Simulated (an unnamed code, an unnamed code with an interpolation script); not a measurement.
## Settings in Wannier-interpolated G0W0: Cs2TlBiF6 (Fm-3m)

How do the Wannier model and the GW settings move the interpolated bands of Cs2TlBiF6 (Fm-3m)?

Main program and level: unnamed code; maximally localised Wannier functions, LDA, plane waves, PAW; PAW set soft_1.

**1. Starting point**

It takes space group Fm-3m (No. 225, cubic). The conventional cell has a = 9.727 Å, b = 9.727 Å, c = 9.727 Å, α = 90.00°, β = 90.00°, γ = 90.00°. Nearest to Cs lie 12 F at 3.44 Å. Tl has 6 F at 2.63 Å nearest. Nearest to Bi lie 6 F at 2.24 Å. Nearest to F lie 1 Bi at 2.24 Å and 1 Tl at 2.63 Å and 4 Cs at 3.44 Å. Farther neighbours and most contacts between anions are not listed.

The cell and positions come from the Crystallography Open Database and are kept as given unless a step says otherwise. Spin-orbit coupling is left out unless a step names it.

**2. Wannier model on 8×8×8**

Localised functions give a small Hamiltonian that interpolates between mesh points at no cost.

The input, input.yaml:

```yaml
crystal:
  lattice:
    - [0.0, 4.8635, 4.8635]
    - [4.8635, 0.0, 4.8635]
    - [4.8635, 4.8635, 0.0]
  atoms:
    - { symbol: Cs, position: [0.25, 0.25, 0.25] }
    - { symbol: Cs, position: [0.75, 0.75, 0.75] }
    - { symbol: Tl, position: [0.5, 0.5, 0.5] }
    - { symbol: Bi, position: [0.0, 0.0, 0.0] }
    - { symbol: F, position: [0.77, 0.23, 0.23] }
    - { symbol: F, position: [0.23, 0.77, 0.23] }
    - { symbol: F, position: [0.23, 0.77, 0.77] }
    - { symbol: F, position: [0.77, 0.23, 0.77] }
    - { symbol: F, position: [0.23, 0.23, 0.77] }
    - { symbol: F, position: [0.77, 0.77, 0.23] }
kpoints:
  mp_grid: { grid: [4, 4, 4] }
hamiltonian:
  xc: lda
  pseudopotentials: { kind: paw, paw: { folder: soft_1 }, xc_functional: pbe }
scf:
  occupations: { method: fixed }
  n_extra_bands: 122
output:
  wannier:
    kmesh: [8, 8, 8]
    projections:
      - { species: Bi, l: p, shell: 6 }
      - { species: Cs, l: s, shell: 6 }
      - { species: F, l: p, shell: 2 }
      - { species: Tl, l: s, shell: 6 }
      - { species: Tl, l: p, shell: 6 }
    minimise: true
    write_hr: true
    seedname: w
    conv_tol: 1.0e-06
    max_iter: 20000
    stability_check: false
    disentanglement:
      window: [-1.76, 14.62]
      frozen_window: [-1.76, 9.42]
      conv_tol: 1.0e-08
```

On the command line:

```sh
$ dft run input.yaml --threads 2 --pin off --max-ram 92160MiB --backend cuda --events-out ev --progress --plain --runs-dir out --devices 1 --max-vram 13GiB
```

Numbers of over 12 decimals in the logs are rounded to 6 here.

What it wrote:

```text
scf.n_extra_bands = 122 over 44 filled bands (N_el = 88.0): the run solves 166 bands
GPUs: using 1 of 1 available (devices: 1).
Engine: dft, x86_64-unknown-linux-gnu
Pseudopotentials: kind: paw
Pseudopotential: Cs, paw, valence charge 9, recommended cutoff 420 eV (normal), soft_1/Cs.paw
Pseudopotential: Tl, paw, valence charge 13, recommended cutoff 420 eV (normal), soft_1/Tl.paw
Pseudopotential: Bi, paw, valence charge 15, recommended cutoff 420 eV (normal), soft_1/Bi.paw
Pseudopotential: F, paw, valence charge 7, recommended cutoff 420 eV (normal), soft_1/F.paw
Functional definition: SPW92
  exchange = slater_x
  correlation = pw_c
device memory: the entry about to start is reckoned to put 3.8 GiB on a device that reports 50.6 GiB free (of which the cap on the GPU budget leaves the run 13.0 GiB)
GPU FFT provider: cuFFT
GPU libraries: cuBLAS 13.8.2, cuFFT 12.4.0, cuSOLVER 12.3.4
Crystal: 10 atoms, lattice volume = 230.079 Å³
Basis set: ecut = 420 eV, 4573 PW (Γ)
Bands: 166, of which v1, the nominal top of the filled ones, is band 44 counted from 1 (43 counted from 0)
Symmetry: 48 space group operations
Space group: Fm-3m (ITA 225), of the structure as read, at distance tolerance 6.1e-5 Å
k-points: 8 of 64
Non-local potential: Cs, projectors of the file, l = 0: 3, l = 1: 2, l = 2: 2, l = 3: 2
Non-local potential: Tl, projectors of the file, l = 0: 2, l = 1: 2, l = 2: 2, l = 3: 1
Non-local potential: Bi, projectors of the file, l = 0: 2, l = 1: 2, l = 2: 2, l = 3: 1
Non-local potential: F, projectors of the file, l = 0: 2, l = 1: 2, l = 2: 1
PAW form: soft (Blöchl's): semilocal exchange-correlation on the pseudo side does not see the compensation charge
PAW frozen core: Cs, regenerated for the run's functional, and the local potential with it (the file was generated under x = pbe(κ = 0.804, μ = 0.219515), c = pbe(β = 0.066725))
PAW frozen core: Tl, regenerated for the run's functional, and the local potential with it (the file was generated under x = pbe(κ = 0.804, μ = 0.219515), c = pbe(β = 0.066725))
PAW frozen core: Bi, regenerated for the run's functional, and the local potential with it (the file was generated under x = pbe(κ = 0.804, μ = 0.219515), c = pbe(β = 0.066725))
PAW frozen core: F, regenerated for the run's functional, and the local potential with it (the file was generated under x = pbe(κ = 0.804, μ = 0.219515), c = pbe(β = 0.066725))
PAW one-centre angular grid: Cs, 194 points (default); XC on 64 Gauss nodes
PAW one-centre angular grid: Tl, 590 points (default); XC on 64 Gauss nodes
PAW one-centre angular grid: Bi, 590 points (default); XC on 64 Gauss nodes
PAW one-centre angular grid: F, 110 points (default); XC on 64 Gauss nodes
[...]
SCF iter   4: F=—  HF=-39015.754288 eV  |F-HF|=—  |Δ(HF+E_count)|=   1.02e-1  Δρ=5.63e-3  dr2=7.50e-2  ethr=7.66e-4  ⟨swp⟩=3.0  Hψ=1870  notcnv=0  defer=952
SCF iter   5: F=—  HF=-39015.741006 eV  |F-HF|=—  |Δ(HF+E_count)|=   1.33e-2  Δρ=9.60e-4  dr2=2.52e-3  ethr=8.53e-5  ⟨swp⟩=2.5  Hψ=603  notcnv=0  defer=958
SCF iter   6: F=—  HF=-39015.740752 eV  |F-HF|=—  |Δ(HF+E_count)|=   2.54e-4  Δρ=2.03e-4  dr2=7.37e-5  ethr=2.87e-6  ⟨swp⟩=2.0  Hψ=1435  notcnv=0  defer=958
SCF iter   7: F=—  HF=-39015.741216 eV  |F-HF|=—  |Δ(HF+E_count)|=   4.64e-4  Δρ=4.41e-5  dr2=3.23e-6  ethr=8.37e-8  ⟨swp⟩=2.0  Hψ=828  notcnv=0  defer=924
SCF iter   8: F=—  HF=-39015.741216 eV  |F-HF|=—  |Δ(HF+E_count)|=   9.48e-8  Δρ=7.96e-6  dr2=1.51e-7  ethr=3.67e-9  ⟨swp⟩=2.0  Hψ=648  notcnv=0  defer=924
SCF iter   9: F=-39015.741216 eV  HF=-39015.741216 eV  |F-HF|=1.63e-8  |Δ(HF+E_count)|=   8.12e-9  Δρ=3.06e-6  dr2=2.28e-8  ethr=1.14e-10  ⟨swp⟩=15.8  Hψ=12247  notcnv=0
SCF 1 converged in 9 iterations: F = -39015.741216 eV  dr2 = 2.28e-8
[...]
device memory: the entry about to start is reckoned to put 4.4 GiB (of the 4.5 GiB reckoned in all, the device holds 0.1 GiB already) on a device that reports 49.9 GiB free (of which the cap on the GPU budget leaves the run 12.9 GiB)
NSCF: frozen V_eff on 8 k-points
[...]
device memory: the entry about to start is reckoned to put 3.3 GiB on a device that reports 50.0 GiB free (of which the cap on the GPU budget leaves the run 13.0 GiB)
NSCF: frozen V_eff on 32 k-points
the Wannier pass solved 32 of the 512 points of its mesh, and has the states at the others by symmetry: states obtained by the crystal's operations at points that were solved too leave a residual of 4.18e-13 eV (read by the count's bands and the next), within 5.56e-6 eV
SCF converged after 9 iterations
Free energy (F): -39015.741216 eV
Harris-Foulkes:  -39015.741216 eV  (|F-HF|=1.63e-8)
Internal energy: -39015.741216 eV  (E = F + TS)
E sigma→0 (E₀):  -39015.741216 eV
Fermi energy:    4.907348 eV
--- Per-component energies (eV) ---
  E_band       = -503.091602
  E_kinetic    = 1981.112237
  E_local      = -7533.133327  (includes V_loc(G=0)·N_el)
  E_nonlocal   = 1319.864605
  E_hartree    = 2919.584230
  E_xc         = -1146.681016
  E_vxc        = -1120.256224  (∫ρ·V_xc dr)
  E_paw        = -31176.539767  (= ΣΔE_a)
  E_vpaw       = -989.839854  (= ΣTr[D̂ρ^β])
  E_aug_tail   = 0.004272  (compensation charges beyond the density's cutoff)
  E_ewald      = -5381.026817
  E_core_change = 1.074367  (= ΣΔE_core)
  E_smearing   = -0.000000  (= −TS)
  E_closure    = 0.000000  (closes the sum)
  Σ components = -39015.741216   (vs F -39015.741216, Δ=0.00e0)
--- Band table (eV; the first three rows and the last of 8) ---
  k-point 0: bands = [... 40 lower, 1.4907, 1.4907, 1.4907, 4.9073, 7.6234, 7.6234, 7.6234, 9.1004, ... 118 higher]
  k-point 1: bands = [... 40 lower, 1.4418, 1.4573, 1.6602, 4.2436, 8.0936, 8.0936, 8.3664, 9.1791, ... 118 higher]
  k-point 2: bands = [... 40 lower, 1.4054, 1.4126, 2.8509, 3.0268, 9.0216, 9.0216, 9.1529, 9.2386, ... 118 higher]
  k-point 7: bands = [... 40 lower, 1.4119, 1.4119, 3.3535, 3.3800, 8.2322, 8.2322, 9.3135, 9.5779, ... 118 higher]
Wannier search: line search 1 of at most 20000: gauge-dependent spread (as the search counts it) 6.5900106 Å², largest recent change 7.8e-1 Å² against conv_tol 1.0e-6 Å², 0 stops escaped
```

It took 35 s on 1 × NVIDIA H100 80GB HBM3 (shared by 6 runs) with 2 threads of AMD EPYC 7R13 (Zen 3), shared host; peak memory 2.8 GiB.

The column dr2 measures how far the density is from self-consistency, as an energy; F and HF (Harris–Foulkes) agree once it is small.

Numbers from this step:

```
gauge-invariant spread     : 59.32 Å²
diagonal spread            : 0.001379 Å²
off-diagonal spread        : 5.349 Å²
total spread               : 64.67 Å²
least projectability       : 0.4422
localisation steps         : 67
disentanglement steps      : 121
r.m.s. interpolation error : 8.20e-4 eV
r.m.s. error near the gap  : 0.001761 eV
```

Near the gap the model misses directly solved bands by 1.8 meV r.m.s. and by 17 meV at most in the window tested. This tests the starting bands, not the corrections carried with them.

**3. Wannier model on 4×4×4**

input.yaml: that of step 2 with these lines changed.

```diff
@@ -26,3 +26,3 @@
   wannier:
-    kmesh: [8, 8, 8]
+    kmesh: [4, 4, 4]
     projections:
```

What it wrote:

```text
[...]
GPUs: using 1 of 1 available (devices: 1).
[...]
GPU FFT provider: cuFFT
GPU libraries: cuBLAS 13.8.2, cuFFT 12.4.0, cuSOLVER 12.3.4
Crystal: 10 atoms, lattice volume = 230.079 Å³
Basis set: ecut = 420 eV, 4573 PW (Γ)
Bands: 166, of which v1, the nominal top of the filled ones, is band 44 counted from 1 (43 counted from 0)
Symmetry: 48 space group operations
[...]
k-points: 8 of 64
[...]
GPU buffer pool allocated for 110592 grid points (all kernels)
[...]
SCF iter   1: F=—  HF=-39030.252244 eV  |F-HF|=—  |Δ(HF+E_count)|=         —  Δρ=1.68e-1  dr2=6.07e1  ethr=3.10e-3  ⟨swp⟩=4.1  Hψ=4720  notcnv=0  defer=952
[...]
SCF iter   9: F=-39015.741216 eV  HF=-39015.741216 eV  |F-HF|=1.63e-8  |Δ(HF+E_count)|=   8.12e-9  Δρ=3.06e-6  dr2=2.28e-8  ethr=1.14e-10  ⟨swp⟩=15.8  Hψ=12247  notcnv=0
SCF 1 converged in 9 iterations: F = -39015.741216 eV  dr2 = 2.28e-8
[...]
NSCF: frozen V_eff on 8 k-points
[...]
SCF converged after 9 iterations
Free energy (F): -39015.741216 eV
[...]
Internal energy: -39015.741216 eV  (E = F + TS)
E sigma→0 (E₀):  -39015.741216 eV
Fermi energy:    4.907348 eV
[...]
--- Band table (eV; the first three rows and the last of 8) ---
  k-point 0: bands = [... 40 lower, 1.4907, 1.4907, 1.4907, 4.9073, 7.6234, 7.6234, 7.6234, 9.1004, ... 118 higher]
  k-point 1: bands = [... 40 lower, 1.4418, 1.4573, 1.6602, 4.2436, 8.0936, 8.0936, 8.3664, 9.1791, ... 118 higher]
  k-point 2: bands = [... 40 lower, 1.4054, 1.4126, 2.8509, 3.0268, 9.0216, 9.0216, 9.1529, 9.2386, ... 118 higher]
  k-point 7: bands = [... 40 lower, 1.4119, 1.4119, 3.3535, 3.3800, 8.2322, 8.2322, 9.3135, 9.5779, ... 118 higher]
[...]
```

It took 8.8 s on 1 × NVIDIA H100 80GB HBM3 (shared by 6 runs) with 2 threads; peak memory 1.2 GiB; 9.6 s of CPU time.

Numbers from this step:

| Property | Result |
| --- | --- |
| gauge-invariant spread | 52.64 Å² |
| diagonal spread | 0.002338 Å² |
| off-diagonal spread | 5.681 Å² |
| total spread | 58.33 Å² |
| least projectability | 0.4484 |
| localisation steps | 28 |
| disentanglement steps | 35 |
| r.m.s. interpolation error | 0.005932 eV |
| r.m.s. error near the gap | 0.01271 eV |

Near the gap the model misses directly solved bands by 12.7 meV r.m.s. and by 66 meV at most in the window tested. This tests the starting bands, not the corrections carried with them.

Frozen up to 4.52 eV; above it the model need not follow the bands. The electronic bands at the labelled points (eV, zero at the valence-band top; v1 is the highest filled band, c1 the lowest empty one):

```csv
point,v4,v3,v2,v1,c1,c2,c3,c4
Γ,-3.42,-3.42,-3.42,0.00,2.72,2.72,2.72,4.19
halfway,-3.50,-3.42,-2.97,-0.59,3.14,3.14,3.74,3.91
X,-3.56,-3.42,-1.92,-0.89,3.02,3.66,3.66,5.46
halfway,-3.55,-3.43,-1.87,-1.02,3.06,3.68,3.74,5.47
U,-3.53,-3.46,-1.74,-1.37,3.18,3.75,3.98,5.13
jump to K,-3.53,-3.46,-1.74,-1.37,3.18,3.75,3.98,5.13
halfway,-3.49,-3.46,-2.96,-0.82,3.13,3.45,3.85,4.14
Γ,-3.42,-3.42,-3.42,0.00,2.72,2.72,2.72,4.19
halfway,-3.47,-3.45,-3.25,-0.66,3.19,3.19,3.46,4.27
L,-3.50,-3.49,-2.06,-1.88,4.11,4.11,4.25,4.33
halfway,-3.50,-3.49,-1.79,-1.70,3.58,3.62,4.29,4.60
W,-3.50,-3.50,-1.55,-1.53,3.32,3.32,4.41,4.86
halfway,-3.54,-3.44,-1.83,-1.12,3.11,3.56,3.94,5.36
X,-3.56,-3.42,-1.92,-0.89,3.02,3.66,3.66,5.46
```

The same for Kohn-Sham, solved directly:

| point | v4 | v3 | v2 | v1 | c1 | c2 | c3 | c4 |
| --- | --- | --- | --- | --- | --- | --- | --- | --- |
| Γ | -3.42 | -3.42 | -3.42 | 0.00 | 2.72 | 2.72 | 2.72 | 4.19 |
| X | -3.56 | -3.42 | -1.92 | -0.89 | 3.02 | 3.66 | 3.66 | 5.19 |
| U | -3.53 | -3.46 | -1.74 | -1.37 | 3.17 | 3.75 | 3.96 | 4.85 |
| K | -3.53 | -3.46 | -1.74 | -1.37 | 3.17 | 3.75 | 3.96 | 4.85 |
| Γ | -3.42 | -3.42 | -3.42 | 0.00 | 2.72 | 2.72 | 2.72 | 4.19 |
| L | -3.50 | -3.49 | -2.06 | -1.88 | 4.11 | 4.11 | 4.25 | 4.33 |
| W | -3.50 | -3.50 | -1.55 | -1.53 | 3.32 | 3.32 | 4.41 | 4.67 |
| X | -3.56 | -3.42 | -1.92 | -0.89 | 3.02 | 3.66 | 3.66 | 5.19 |

**4. A faulty Wannier input**

This step: maximally localised Wannier functions, LDA, plane waves, PAW.

input.yaml: that of step 3 with these lines changed.

```diff
@@ -37,3 +37,3 @@
     conv_tol: 1.0e-06
-    max_iter: 20000
+    max_iter: 3
     stability_check: false
```

On the command line:

```sh
$ dft run input.yaml --threads 2 --pin off --max-ram 92160MiB --backend cpu --events-out ev --progress --plain --runs-dir out
```

What it wrote:

```text
Error: invalid value for `output.wannier.max_iter`: must be ≥ 5; got 3
```

Elapsed: 0.25 s, on 2 threads; peak memory 0.096 GiB.

The input was rejected at the start.

The program's message: “Error: invalid value for `output.wannier.max_iter`: must be ≥ 5; got 3”

The fault put into this input: too few iterations.

**5. G0W0: 4×4×4 mesh, 774 empty bands, screening to 130 eV, PAW set soft_1 files**

Now the one-shot GW correction: screening in the RPA, then the self-energy of the levels asked for.

This step: G0W0 on LDA, plane waves, PAW; PAW set soft_1.

input.yaml, the sections that differ from step 4:

```yaml
scf:
  occupations: { method: fixed }
gw:
  n_empty_bands: 774
  ecut_chi: 130.0
  qp_bands: [v19, c6]
  screening: { model: contour_deformation }
# crystal, kpoints, hamiltonian: as in step 4
# output: removed
```

On the command line:

```sh
$ dft run input.yaml --threads 2 --pin off --max-ram 92160MiB --backend cuda --events-out ev --progress --plain --runs-dir out --devices 1 --max-vram 13GiB
```

What it wrote:

```text
GPUs: using 1 of 1 available (devices: 1).
[...]
GPU FFT provider: cuFFT
GPU libraries: cuBLAS 13.8.2, cuFFT 12.4.0, cuSOLVER 12.3.4
Crystal: 10 atoms, lattice volume = 230.079 Å³
Basis set: ecut = 420 eV, 4573 PW (Γ)
Bands: 54, of which v1, the nominal top of the filled ones, is band 44 counted from 1 (43 counted from 0)
Symmetry: 48 space group operations
[...]
k-points: 8 of 64
[...]
0    33      1.1522   -31.5052     5.8487   -24.4780  0.7214    -0.0628    -0.0264  root
[...]
7    47      9.3136   -12.0882    -3.3125   -16.9249  0.8045    10.8812    10.8378  root
     7    48      9.5780    -8.0349    -3.3507   -12.6787  0.8198    10.9001    10.8711  root
     7    49     10.2106    -9.9809    -3.5048   -14.9812  0.8039    11.7541    11.7061  root
     7    50     10.2106    -9.9809    -3.5048   -14.9812  0.8039    11.7541    11.7061  root
[key lines of the parts left out:]
SCF converged after 9 iterations
Free energy (F): -39015.741216 eV
Fermi energy:    4.907551 eV
```

Wall time 1.8 min (1 × NVIDIA H100 80GB HBM3 (shared by 6 runs) with 2 threads); peak memory 2.4 GiB; 2.9 min of CPU time.

The G0W0 gap on the mesh is 4.630 eV.

(Continued in part 2 of 2.)

[Paths, hosts, dates, memory and timing lines, banners, echoed tables and standing remarks are left out of the program output.]

[Logs are printed without paths, hosts, clocks, repeated set-up lines and the standing remarks that a program may print on its own settings, such as how far it seeks lower states.]

[Runs of the session that timed out or met a known fault of the program may be left out.]

[Hosts, paths, dates, database ids (printed as entryN), source tags and the programs' standing remarks are cut or masked in the printed files.]
